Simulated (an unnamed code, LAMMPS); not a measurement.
# What went wrong? regrown after partial melting: SrZrO3, (110) (600 atoms)

Program: the unnamed code. The cell: 120 Sr, 120 Zr and 360 O.

File input.yaml:

```yaml
crystal:
  lattice:
    - [16.4, 0.0, 0.0]
    - [0.0, 17.39483, 0.0]
    - [0.0, 0.0, 29.7502]
  atoms:
    - { symbol: Sr, position: [0.01346, 0.06414, 0.97744] }
    - { symbol: Zr, position: [0.13905, 0.06342, 0.07273] }
    - { symbol: O, position: [0.01412, 0.04355, 0.07179] }
    - { symbol: O, position: [0.12252, 0.15619, 0.02849] }
    - { symbol: O, position: [0.15436, 0.32232, 0.01757] }
    - { symbol: Sr, position: [0.01291, 0.2284, 0.07755] }
    - { symbol: Zr, position: [0.13778, 0.22949, 0.97303] }
    - { symbol: O, position: [0.01282, 0.25067, 0.97104] }
    - { symbol: O, position: [0.1551, 0.30459, 0.11746] }
    - { symbol: O, position: [0.12533, 0.13731, 0.12842] }
    - { symbol: Sr, position: [0.01458, 0.06711, 0.17766] }
    - { symbol: Zr, position: [0.13861, 0.06439, 0.27283] }
    - { symbol: O, position: [0.01377, 0.04269, 0.27062] }
    - { symbol: O, position: [0.12256, 0.15733, 0.22855] }
    - { symbol: O, position: [0.15256, 0.32387, 0.21736] }
    - { symbol: Sr, position: [0.01327, 0.22862, 0.27844] }
    - { symbol: Zr, position: [0.13879, 0.23055, 0.17293] }
    - { symbol: O, position: [0.01365, 0.24985, 0.1692] }
    [... 576 atom lines left out ...]
    - { symbol: O, position: [0.87223, 0.98903, 0.81704] }
    - { symbol: Sr, position: [0.76341, 0.89863, 0.86684] }
    - { symbol: Zr, position: [0.88832, 0.89541, 0.77269] }
    - { symbol: O, position: [0.76327, 0.8746, 0.77561] }
    - { symbol: O, position: [0.87108, 0.97004, 0.91713] }
    - { symbol: O, position: [0.90249, 0.80287, 0.9279] }
kpoints:
  mp_grid: { grid: [1, 1, 1] }
hamiltonian:
  xc: pbe
scf:
  occupations: { method: gaussian, width: 0.05 }
  max_iter: 2
output:
  forces: true
```

Run with:

```console
$ dft run input.yaml --threads 32 --pin off --max-ram 143360MiB --backend cuda --events-out ev --progress --plain --runs-dir out
```

Numbers of over 12 decimals in the logs are rounded to 6 here.

Output:

```text
Engine: dft, aarch64-unknown-linux-gnu
Pseudopotentials: kind: paw
Pseudopotential: Sr, paw, valence charge 10, recommended cutoff 420 eV (normal), Sr.paw
Pseudopotential: Zr, paw, valence charge 12, recommended cutoff 420 eV (normal), Zr.paw
Pseudopotential: O, paw, valence charge 6, recommended cutoff 420 eV (normal), O.paw
Functional definition: PBE
  parameter kappa = 0.804
  parameter beta = 0.066725
  exchange = pbe_x(kappa = kappa, mu = beta*pi^2/3)
  correlation = pbe_c(beta = beta)
device memory: the entry about to start is reckoned to put 49.9 GiB on a device that reports 182.5 GiB free
GPU FFT provider: cuFFT
GPU libraries: cuBLAS 13.8.1, cuFFT 12.4.0, cuSOLVER 12.3.2
GPU matrix products: emulated (plane waves: as basis.precision tells), large ones in fixed point in workspaces of 1.00 GiB
Crystal: 600 atoms, lattice volume = 8486.995 Å³
Basis set: ecut = 420 eV, 165859 PW (Γ), exchange–correlation on 240×240×400 points (8 copies of the dense FFT grid, shifted against one another)
Bands: 3000, of which v1, the nominal top of the filled ones, is band 2400 counted from 1 (2399 counted from 0)
Symmetry: 1 space group operations
Space group: P1 (ITA 1), of the structure as read, at distance tolerance 2.0e-4 Å
k-points: 1
Non-local potential: Sr, projectors of the file, l = 0: 3, l = 1: 2, l = 2: 2
Non-local potential: Zr, projectors of the file, l = 0: 3, l = 1: 2, l = 2: 2, l = 3: 2
Non-local potential: O, projectors of the file, l = 0: 2, l = 1: 2, l = 2: 1
PAW form: soft (Blöchl's): semilocal exchange-correlation on the pseudo side does not see the compensation charge
PAW one-centre angular grid: Sr, 110 points (default); XC on 64 Gauss nodes
PAW one-centre angular grid: Zr, 590 points (default); XC on 64 Gauss nodes
PAW one-centre angular grid: O, 110 points (default); XC on 64 Gauss nodes
Initial density: superposition of atomic densities (neutral atoms: chi_scale 0, normalization atom), corrected by the library's trained network
Initial wavefunctions: pseudopotential atomic-orbital guess
GPU buffer pool allocated for 2880000 grid points (all kernels)
GPU transforms: local potential and band sums: pruned to the plane-wave sphere, on 120×120×200
Functional: x = pbe(κ = 0.804, μ = 0.219515), c = pbe(β = 0.066725)
SCF iter   1: F=—  HF=-1132722.497508 eV  |F-HF|=—  |Δ(HF+E_count)|=         —  Δρ=8.63e-4  dr2=2.96e-2  ethr=1.77e-3  ⟨swp⟩=1.0  Hψ=17418  notcnv=0
preconditioner: auto → Resta (q_TF=auto, 2.481 Å⁻¹)  ε∞=3.7  [insulator: Δε(μ)=3.640 eV  Ē_g=16.172 eV  σ=0.050 eV  W_gap=1.00  n_scr=2202 (ndim 8)  ℏωp=26.5 eV  f_vac=0.000  D(μ)=0.00/eV (n_scr^D=0)  ε∞_Penn≈3.7]
SCF iter   2: F=—  HF=-1132722.584142 eV  |F-HF|=—  |Δ(HF+E_count)|=   8.66e-2  Δρ=4.42e-4  dr2=8.29e-3  ethr=6.17e-7  ⟨swp⟩=1.0  Hψ=8451  notcnv=0
Error: did not converge after 2 iterations: dr2 = 8.29e-3 (threshold 1.00e-6), under the density mixer `msr1`, which `scf.mixing.algorithm: auto` chose by the deck's other keys (type `scf.mixing.algorithm: msr1` to keep it); raise `scf.max_iter`, [...]
```

Run time: 5.1 s. Hardware: 1 × NVIDIA GB200 with 32 threads of Arm Neoverse V2, shared host; peak memory 2.4 GiB.

Q: Name the fault and the fix.

Too few SCF iterations: scf.max_iter = 2.

The fix is to allow more cycles.

The run ended unconverged.

[Logs are printed without paths, hosts, clocks, repeated set-up lines and the standing remarks that a program may print on its own settings, such as how far it seeks lower states.]

[Hosts, paths, dates, database ids (printed as entryN), source tags and the programs' standing remarks are cut or masked in the printed files.]
